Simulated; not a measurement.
# 1 ML Co on Pd(001), 1 substrate layers: parallel and opposed starts

A self-consistent run ends on one state, which hangs on the start. Several orders of 1 ML Co on Pd(001), 1 substrate layers are therefore started and their energies compared.

Calculated with an electronic-structure code; PBE; plane-wave spin-polarised DFT, collinear, PAW, self-consistent single point; PAW set soft_1.

**1. The structure**

The cell holds 2 atoms: 1 Pd and 1 Co. Cell: a = 2.753 Å, b = 2.753 Å, c = 15.763 Å, α = 90.0°, β = 90.0°, γ = 90.0°. pseudomorphic film on the measured substrate lattice, hard-sphere layer spacings, unrelaxed, 14 A of vacuum. Vacuum lies along c.

**2. Order 1, typed as ferro +**

The first start has every moment pointing the same way.

input.yaml

```yaml
crystal:
  lattice:
    - [2.752767, 0.0, 0.0]
    - [0.0, 2.752767, 0.0]
    - [0.0, 0.0, 15.763243]
  atoms:
    - { symbol: Pd, position: [0.0, 0.0, 0.444071] }
    - { symbol: Co, position: [0.5, 0.5, 0.555929], spin: 2.0 }
magnetization:
  spin_polarized: true
kpoints:
  mp_grid: { grid: [12, 12, 1] }
hamiltonian:
  xc: pbe
  pseudopotentials: { kind: paw, paw: { folder: soft_1 } }
scf:
  occupations: { method: fermi_dirac, width: 0.1 }
  lower_state_search: "off"
checkpoint:
  write: ground.run
  compress: false
  write_wavefunctions: false
  write_every: 100000
```

The run is started by

```
$ dft run input.yaml --threads 4 --pin off --max-ram 8192MiB --backend cpu --events-out ev --progress --plain --runs-dir out
```

Numbers of over 12 decimals in the logs are rounded to 6 here.

Output:

```text
Engine: dft, aarch64-unknown-linux-gnu
Pseudopotentials: kind: paw
Pseudopotential: Pd, paw, valence charge 18, recommended cutoff 420 eV (normal), soft_1/Pd.paw
Pseudopotential: Co, paw, valence charge 17, recommended cutoff 420 eV (normal), soft_1/Co.paw
Functional definition: PBE
  parameter kappa = 0.804
  parameter beta = 0.066725
  exchange = pbe_x(kappa = kappa, mu = beta*pi^2/3)
  correlation = pbe_c(beta = beta)
Crystal: 2 atoms, lattice volume = 119.450 Å³
Basis set: ecut = 420 eV, 2401 PW (Γ)
Bands: 23, of which v1, the nominal top of the filled ones, is band 18 counted from 1 (17 counted from 0)
Symmetry: 8 space group operations
Space group: P4mm (ITA 99), of the structure as read, at distance tolerance 4.9e-5 Å
Magnetic group: BNS 99.163 (UNI 823), of the structure as read, at distance tolerance 4.9e-5 Å
k-points: 28 of 144
Non-local potential: Pd, projectors of the file, l = 0: 2, l = 1: 2, l = 2: 2, l = 3: 1
Non-local potential: Co, projectors of the file, l = 0: 3, l = 1: 2, l = 2: 3, l = 3: 1
PAW form: soft (Blöchl's): semilocal exchange-correlation on the pseudo side does not see the compensation charge
PAW one-centre angular grid: Pd, 590 points (default); XC on 64 Gauss nodes
PAW one-centre angular grid: Co, 590 points (default); XC on 64 Gauss nodes
Initial density: superposition of atomic densities (neutral atoms: chi_scale 0, normalization atom)
Starting moments: Σ|m| = 2 μB on 1 of 2 sites
Initial wavefunctions: pseudopotential atomic-orbital guess
Functional: x = pbe(κ = 0.804, μ = 0.219515), c = pbe(β = 0.066725)
SCF iter   1: F=—  HF=-12106.423763 eV  |F-HF|=—  |Δ(HF+E_count)|=         —  Δρ=2.01e-1 (↑8.85e-2 ↓2.01e-1)  dr2=1.73e2  dr2_m=5.61e0  M=0.270 μB ∫|m|=0.308 μB  β_m=0.30  ethr=3.10e-3  ⟨swp⟩=6.8  Hψ=6270  notcnv=0
preconditioner: auto → LDOS  [metal: Δε(μ)=0.015 eV  Ē_g=7.011 eV  σ=0.100 eV  W_gap=0.04  n_scr=10 (ndim 8)  ℏωp=14.8 eV  f_vac=0.662  D(μ)=4.26/eV (n_scr^D=32)]
spin=Collinear: LDOS preconditioning applied to the charge; magnetization (m = ρ↑ − ρ↓) channel mixes plain (no charge-response kernel on spin).
SCF iter   2: F=—  HF=-12098.861638 eV  |F-HF|=—  |Δ(HF+E_count)|=    7.56e0  Δρ=8.21e-2 (↑4.73e-2 ↓8.21e-2)  dr2=5.67e1  dr2_m=7.11e-1  M=0.856 μB ∫|m|=0.959 μB  β_m=0.30  ethr=3.10e-3  ⟨swp⟩=3.1  Hψ=3208  notcnv=0  defer=3
SCF iter   3: F=—  HF=-12097.173648 eV  |F-HF|=—  |Δ(HF+E_count)|=    1.69e0  Δρ=8.41e-2 (↑1.97e-2 ↓8.41e-2)  dr2=8.24e0  dr2_m=2.42e0  M=2.377 μB ∫|m|=2.419 μB  β_m=1.00  ethr=3.10e-3  ⟨swp⟩=2.7  Hψ=2646  notcnv=0  defer=5
SCF iter   4: F=—  HF=-12096.573165 eV  |F-HF|=—  |Δ(HF+E_count)|=   6.00e-1  Δρ=3.17e-2 (↑7.56e-3 ↓3.17e-2)  dr2=1.81e0  dr2_m=3.00e-1  M=2.113 μB ∫|m|=2.202 μB  β_m=0.30  ethr=3.10e-3  ⟨swp⟩=2.2  Hψ=3022  notcnv=0  defer=6
SCF iter   5: F=—  HF=-12096.841746 eV  |F-HF|=—  |Δ(HF+E_count)|=   2.69e-1  Δρ=1.78e-2 (↑7.37e-3 ↓1.78e-2)  dr2=9.71e-1  dr2_m=5.29e-2  M=2.421 μB ∫|m|=2.523 μB  β_m=1.00  ethr=3.10e-3  ⟨swp⟩=2.0  Hψ=1671  notcnv=0  defer=7
SCF iter   6: F=—  HF=-12096.919454 eV  |F-HF|=—  |Δ(HF+E_count)|=   7.77e-2  Δρ=1.14e-2 (↑3.31e-3 ↓1.14e-2)  dr2=8.57e-2  dr2_m=5.40e-2  M=2.280 μB ∫|m|=2.411 μB  β_m=0.30  ethr=2.78e-3  ⟨swp⟩=2.3  Hψ=1770  notcnv=0  defer=9
SCF iter   7: F=—  HF=-12097.029731 eV  |F-HF|=—  |Δ(HF+E_count)|=   1.10e-1  Δρ=2.60e-3 (↑2.60e-3 ↓1.79e-3)  dr2=2.56e-2  dr2_m=1.59e-3  M=2.365 μB ∫|m|=2.506 μB  β_m=1.00  ethr=2.45e-4  ⟨swp⟩=2.2  Hψ=1860  notcnv=0  defer=8
SCF iter   8: F=—  HF=-12097.088387 eV  |F-HF|=—  |Δ(HF+E_count)|=   5.87e-2  Δρ=9.38e-4 (↑5.19e-4 ↓9.38e-4)  dr2=7.75e-4  dr2_m=4.11e-4  M=2.361 μB ∫|m|=2.520 μB  β_m=0.30  ethr=7.32e-5  ⟨swp⟩=2.2  Hψ=2296  notcnv=0  defer=8
SCF iter   9: F=—  HF=-12097.116730 eV  |F-HF|=—  |Δ(HF+E_count)|=   2.83e-2  Δρ=1.83e-3 (↑8.10e-4 ↓1.83e-3)  dr2=4.60e-3  dr2_m=1.49e-3  M=2.381 μB ∫|m|=2.546 μB  β_m=1.00  ethr=2.21e-6  ⟨swp⟩=2.1  Hψ=2311  notcnv=0  defer=8
SCF iter  10: F=—  HF=-12097.128355 eV  |F-HF|=—  |Δ(HF+E_count)|=   1.16e-2  Δρ=4.77e-4 (↑2.84e-4 ↓4.77e-4)  dr2=1.26e-4  dr2_m=1.30e-4  M=2.382 μB ∫|m|=2.557 μB  β_m=1.00  ethr=2.21e-6  ⟨swp⟩=2.2  Hψ=2427  notcnv=0  defer=8
[...]
SCF iter  17: F=—  HF=-12097.148055 eV  |F-HF|=—  |Δ(HF+E_count)|=   5.07e-4  Δρ=1.07e-3 (↑6.73e-4 ↓1.07e-3)  dr2=5.51e-3  dr2_m=4.88e-5  M=2.416 μB ∫|m|=2.609 μB  β_m=0.30  ethr=3.61e-7  ⟨swp⟩=1.4  Hψ=1317  notcnv=0  defer=8
Mixer restart at iter 17: flushing history
spin-set hold released at iteration 17 (site moments' squared step at or under half its running peak, from the soft ceiling on): the magnetisation degrees of freedom join the quasi-Newton model from the next iteration; the mixer history was flushed
SCF iter  18: F=—  HF=-12097.148383 eV  |F-HF|=—  |Δ(HF+E_count)|=   3.28e-4  Δρ=8.81e-4 (↑5.80e-4 ↓8.81e-4)  dr2=4.27e-3  dr2_m=3.20e-5  M=2.416 μB ∫|m|=2.609 μB  β_m=0.65  ethr=3.61e-7  ⟨swp⟩=2.0  Hψ=2179  notcnv=0  defer=8
SCF iter  19: F=—  HF=-12097.148550 eV  |F-HF|=—  |Δ(HF+E_count)|=   1.67e-4  Δρ=4.31e-4 (↑4.31e-4 ↓2.63e-4)  dr2=5.02e-4  dr2_m=1.79e-5  M=2.416 μB ∫|m|=2.612 μB  β_m=0.72  ethr=3.61e-7  ⟨swp⟩=2.1  Hψ=2403  notcnv=0  defer=8
SCF iter  20: F=—  HF=-12097.148678 eV  |F-HF|=—  |Δ(HF+E_count)|=   1.28e-4  Δρ=5.88e-4 (↑1.34e-4 ↓5.88e-4)  dr2=2.29e-4  dr2_m=1.12e-4  M=2.411 μB ∫|m|=2.606 μB  β_m=0.73  ethr=3.61e-7  ⟨swp⟩=2.0  Hψ=2380  notcnv=0  defer=8
SCF iter  21: F=—  HF=-12097.148710 eV  |F-HF|=—  |Δ(HF+E_count)|=   3.26e-5  Δρ=1.32e-4 (↑6.53e-5 ↓1.32e-4)  dr2=8.19e-6  dr2_m=9.73e-6  M=2.412 μB ∫|m|=2.607 μB  β_m=0.85  ethr=3.61e-7  ⟨swp⟩=2.0  Hψ=1888  notcnv=0  defer=8
SCF iter  22: F=—  HF=-12097.148723 eV  |F-HF|=—  |Δ(HF+E_count)|=   1.25e-5  Δρ=5.04e-5 (↑3.57e-5 ↓5.04e-5)  dr2=9.74e-6  dr2_m=6.62e-7  M=2.412 μB ∫|m|=2.608 μB  β_m=0.71  ethr=2.34e-8  ⟨swp⟩=3.0  Hψ=2575  notcnv=0  defer=8
SCF iter  23: F=—  HF=-12097.148722 eV  |F-HF|=—  |Δ(HF+E_count)|=   1.12e-6  Δρ=2.90e-5 (↑1.33e-5 ↓2.90e-5)  dr2=6.04e-7  dr2_m=2.74e-7  M=2.412 μB ∫|m|=2.608 μB  β_m=0.85  ethr=2.34e-8  ⟨swp⟩=2.0  Hψ=1819  notcnv=0  defer=8
SCF iter  24: F=—  HF=-12097.148723 eV  |F-HF|=—  |Δ(HF+E_count)|=   1.47e-6  Δρ=1.77e-5 (↑4.99e-6 ↓1.77e-5)  dr2=5.13e-7  dr2_m=9.05e-8  M=2.413 μB ∫|m|=2.608 μB  β_m=0.93  ethr=1.73e-9  ⟨swp⟩=2.0  Hψ=2266  notcnv=0  defer=8
SCF iter  25: F=-12097.148724 eV  HF=-12097.148724 eV  |F-HF|=1.33e-10  |Δ(HF+E_count)|=   6.66e-7  Δρ=8.23e-6 (↑1.15e-6 ↓8.23e-6)  dr2=4.18e-8  dr2_m=1.84e-8  M=2.413 μB ∫|m|=2.608 μB  ethr=2.86e-10  ⟨swp⟩=2.0  Hψ=3877  notcnv=0
SCF 1 converged in 25 iterations: F = -12097.148724 eV  dr2 = 4.18e-8
  greatest PAW one-centre occupation: 1.002 electrons in one spin orbital (limit 2), on the Co atom at site 1 (counted from 0), in its partial waves of l = 1
SCF converged after 25 iterations
Magnetization: 2.4128 μB (18.7064 up, 16.2936 down)
Absolute magnetization: 2.6083 μB (∫|ρ↑−ρ↓|, with the PAW one-centre terms)
Spin contamination: 0.0846 ħ² per cell (⟨S²⟩ above its minimum at these occupations)
Per-site moments (μB) at R_I (Å): [(0.324946, 1.083384), (2.136987, 1.083384)]
Free energy (F): -12097.148724 eV
Harris-Foulkes:  -12097.148724 eV  (|F-HF|=1.33e-10)
Internal energy: -12097.045326 eV  (E = F + TS)
E sigma→0 (E₀):  -12097.097025 eV
Entropy (-TS):   -0.103398 eV (-51.699 meV/atom)
Fermi energy:    0.571971 eV
--- Per-component energies (eV) ---
  E_band       = -1029.669374
  E_kinetic    = 735.423311
  E_local      = -29037.859254  (includes V_loc(G=0)·N_el)
  E_nonlocal   = 809.115960
  E_hartree    = 13869.124441
  E_xc         = -226.067726
  E_vxc        = -287.388883  (∫ρ·V_xc dr)
  E_paw        = -5386.130923  (= ΣΔE_a)
  E_vpaw       = -987.194563  (= ΣTr[D̂ρ^β])
  E_aug_tail   = 0.000214  (compensation charges beyond the density's cutoff)
  E_ewald      = 7139.348651
  E_smearing   = -0.103398  (= −TS)
  E_closure    = 0.000000  (closes the sum)
  Σ components = -12097.148724   (vs F -12097.148724, Δ=0.00e0)
```

Run time: 7.8 s. Hardware: 4 threads of Arm Neoverse V2, shared host; peak memory 0.51 GiB; 29 s of CPU time.

Reading the cycles: dr2 is the Hartree energy of the density residual (eV), the measure of convergence; HF is the Harris–Foulkes estimate of the energy, which meets the free energy F at convergence.

Site moment by atom:

| atom | site moment (μB) |
| --- | --- |
| Pd1 | 0.32 |
| Co2 | 2.14 |

The run ends ferromagnetic, with moments up to 2.14 μB.

**3. Order 2, typed as antiferro q=(1/2,1/2,0) +−**

Wavevectors q are in fractions of the reciprocal vectors of the first cell as typed.

Opposed moments come next; the k mesh has the same density, so that energies compare.

The cell is doubled to 4 atoms to hold this order.

input.yaml, the sections that differ from step 2:

```yaml
crystal:
  lattice:
    - [5.505534, 0.0, 0.0]
    - [2.752767, 2.752767, 0.0]
    - [0.0, 0.0, 15.763243]
  atoms:
    - { symbol: Pd, position: [0.0, 0.0, 0.444071] }
    - { symbol: Pd, position: [0.5, 0.0, 0.444071] }
    - { symbol: Co, position: [0.0, 0.5, 0.555929], spin: 2.0 }
    - { symbol: Co, position: [0.5, 0.5, 0.555929], spin: -2.0 }
kpoints:
  mp_grid: { grid: [6, 12, 1] }
# magnetization, hamiltonian, scf, checkpoint: as in step 2
```

Output:

```text
[...]
Crystal: 4 atoms, lattice volume = 238.899 Å³
Basis set: ecut = 420 eV, 4717 PW (Γ)
Bands: 45, of which v1, the nominal top of the filled ones, is band 35 counted from 1 (34 counted from 0)
[... 1 set-up line as in the run before ...]
[...]
k-points: 16 of 72
[...]
Starting moments: Σ|m| = 4 μB on 2 of 4 sites
Starting magnetic order: antiferromagnet; a translation exchanges its spin sublattices: spin-degenerate at every k-point
[...]
SCF iter   1: F=—  HF=-24212.891652 eV  |F-HF|=—  |Δ(HF+E_count)|=         —  Δρ=1.55e-1 (↑1.55e-1 ↓1.55e-1)  dr2=3.45e2  dr2_m=1.11e1  M=0.000 μB ∫|m|=0.452 μB  β_m=0.30  ethr=3.10e-3  ⟨swp⟩=10.2  Hψ=3298  notcnv=0
[...]
SCF iter  28: F=-24193.874524 eV  HF=-24193.874524 eV  |F-HF|=3.64e-12  |Δ(HF+E_count)|=  3.75e-10  Δρ=1.26e-7 (↑1.26e-7 ↓1.26e-7)  dr2=1.54e-10  dr2_m=7.20e-12  M=0.000 μB ∫|m|=4.500 μB  ethr=1.80e-11  ⟨swp⟩=1.0  Hψ=1770  notcnv=0
SCF 1 converged in 28 iterations: F = -24193.874524 eV  dr2 = 1.54e-10
[...]
SCF converged after 28 iterations
an eigenvalue changed by more than its tolerance at an iteration that met the thresholds in force, so the SCF went on 1 time: the last check found none over its tolerance
Magnetization: 0.0000 μB (35.0000 up, 35.0000 down)
Absolute magnetization: 4.5340 μB (∫|ρ↑−ρ↓|, with the PAW one-centre terms)
[...]
Per-site moments (μB) at R_I (Å): [(8.93342281616806e-17, 1.083384), (-6.397335861736617e-17, 1.083384), (2.031660, 1.083384), (-2.031660, 1.083384)]
Free energy (F): -24193.874524 eV
[...]
Internal energy: -24193.611832 eV  (E = F + TS)
E sigma→0 (E₀):  -24193.743178 eV
Entropy (-TS):   -0.262692 eV (-65.673 meV/atom)
Fermi energy:    0.541630 eV
[...]
```

The job ended after 9.8 s (4 threads; peak memory 0.67 GiB; 36 s of CPU time).

Site moment by atom:

| atom | site moment (μB) |
| --- | --- |
| Pd1 | 0.00 |
| Pd2 | 0.00 |
| Co3 | 2.03 |
| Co4 | -2.03 |

The run ends antiferromagnetic, with moments up to 2.03 μB, 106 meV an atom above the first run in free energy.

**4. Start 3: antiferro q=(0,1/2,0) +−**

A self-consistent run from these starting moments shows which magnetic state they lead to.

The cell is doubled to 4 atoms to hold this order.

This run holds the same structure in another cell (a 5.506 → 2.753 Å, b 3.893 → 5.506 Å, γ 45.0 → 90.0°).

input.yaml, the sections that differ from step 3:

```yaml
crystal:
  lattice:
    - [2.752767, 0.0, 0.0]
    - [0.0, 5.505534, 0.0]
    - [0.0, 0.0, 15.763243]
  atoms:
    - { symbol: Pd, position: [0.0, 0.0, 0.444071] }
    - { symbol: Pd, position: [0.0, 0.5, 0.444071] }
    - { symbol: Co, position: [0.5, 0.25, 0.555929], spin: 2.0 }
    - { symbol: Co, position: [0.5, 0.75, 0.555929], spin: -2.0 }
kpoints:
  mp_grid: { grid: [12, 6, 1] }
# magnetization, hamiltonian, scf, checkpoint: as in step 3
```

Output:

```text
[...]
Crystal: 4 atoms, lattice volume = 238.899 Å³
Basis set: ecut = 420 eV, 4695 PW (Γ)
Bands: 45, of which v1, the nominal top of the filled ones, is band 35 counted from 1 (34 counted from 0)
Symmetry: 4 space group operations
[...]
k-points: 28 of 72
[...]
Starting moments: Σ|m| = 4 μB on 2 of 4 sites
[...]
Absolute magnetization: 4.6444 μB (∫|ρ↑−ρ↓|, with the PAW one-centre terms)
[...]
Per-site moments (μB) at R_I (Å): [(-1.1453611359226232e-17, 1.083384), (2.1426324990111536e-17, 1.083384), (2.058550, 1.083384), (-2.058550, 1.083384)]
Free energy (F): -24193.967261 eV
[...]
Internal energy: -24193.685568 eV  (E = F + TS)
E sigma→0 (E₀):  -24193.826414 eV
Entropy (-TS):   -0.281694 eV (-70.423 meV/atom)
Fermi energy:    0.585794 eV
[...]
[key lines of the parts left out:]
SCF converged after 28 iterations
Magnetization: 0.0000 μB (35.0000 up, 35.0000 down)
```

It took 15 s on 4 threads; peak memory 0.75 GiB.

Site moment by atom:

| atom | site moment (μB) |
| --- | --- |
| Pd1 | 0.00 |
| Pd2 | 0.00 |
| Co3 | 2.06 |
| Co4 | -2.06 |

The run ends antiferromagnetic, with moments up to 2.06 μB, 82.5 meV an atom above the first run in free energy.

**5. Ranking**

Lowest of the starts tried; no proof of the ground state. Ranking, by row:

| typed order | final state | order kept | energy over the lowest (meV an atom) | energy (meV a magnetic atom) | largest moment (μB) | net moment (μB a cell) | atoms |
| --- | --- | --- | --- | --- | --- | --- | --- |
| ferro + | ferromagnetic | yes | 0 | 0 | 2.137 | 2.413 | 2 |
| antiferro q=(0,1/2,0) +- | antiferromagnetic | yes | 82.55 | 165.1 | 2.059 | 0 | 4 |
| antiferro q=(1/2,1/2,0) +- | antiferromagnetic | yes | 105.7 | 211.5 | 2.032 | 0 | 4 |

**6. Against a Heisenberg model**

Couplings from a run on the lowest state (constrained moments), the nearest shells, then any above a tenth of the largest J:

| pair | distance (Å) | mean J (meV) | range within the shell (meV) |
| --- | --- | --- | --- |
| Co–Co | 2.75 | 24.7 | 0 |
| Co–Co | 3.89 | 4.37 | 0 |
| Co–Co | 5.51 | -1.19 | 0 |

With E = −Σ J e·e over ordered pairs, summed pair by pair out to 6.16 Å, the orders cost (meV a magnetic atom):

| typed order | self-consistent | from the couplings |
| --- | --- | --- |
| ferro + | 0.0 | 0.0 |
| antiferro q=(0,1/2,0) +- | 165.1 | 141.4 |
| antiferro q=(1/2,1/2,0) +- | 211.5 | 212.8 |

**7. Outcome**

```
lowest state found                : ferromagnetic (typed ferro +)
largest site moment in that state : 2.14 μB
net moment a cell in that state   : 2.41 μB
next state                        : antiferromagnetic, 165 meV a magnetic atom higher
```

In words: Of the runs that finished, the ferromagnetic state from the start «ferro +» lies lowest, with moments up to 2.14 μB, 165 meV a magnetic atom below the next, an antiferromagnetic state. The moments on Co change by no more than 5 % between the orders, so they keep their size. The couplings rank the orders as the self-consistent runs do; the largest miss is 23.7 meV, on an order at 165 meV.

What this leaves open: Only free energies at a smearing of 0.1 eV are compared; with states at the Fermi level the differences shift at zero width. Only 3 distinct collinear end states were compared; further patterns, canted and longer-period orders are not in the ranking. The self-consistent state leaves out spin–orbit coupling, though moments sit on 4d or 5d atoms. The program's own search for lower states was off in the run that this rests on.

[Logs and program files are shortened in this print: banners, set-up blocks, solver, clock and traceback lines can be left out without a mark of their own.]

[Logs are printed without paths, hosts, clocks, repeated set-up lines and the standing remarks that a program may print on its own settings, such as how far it seeks lower states.]

[Hosts, paths, dates, database ids (printed as entryN), source tags and the programs' standing remarks are cut or masked in the printed files.]

[Where a cell is said to come from a database of computed structures, the database is the Materials Project.]
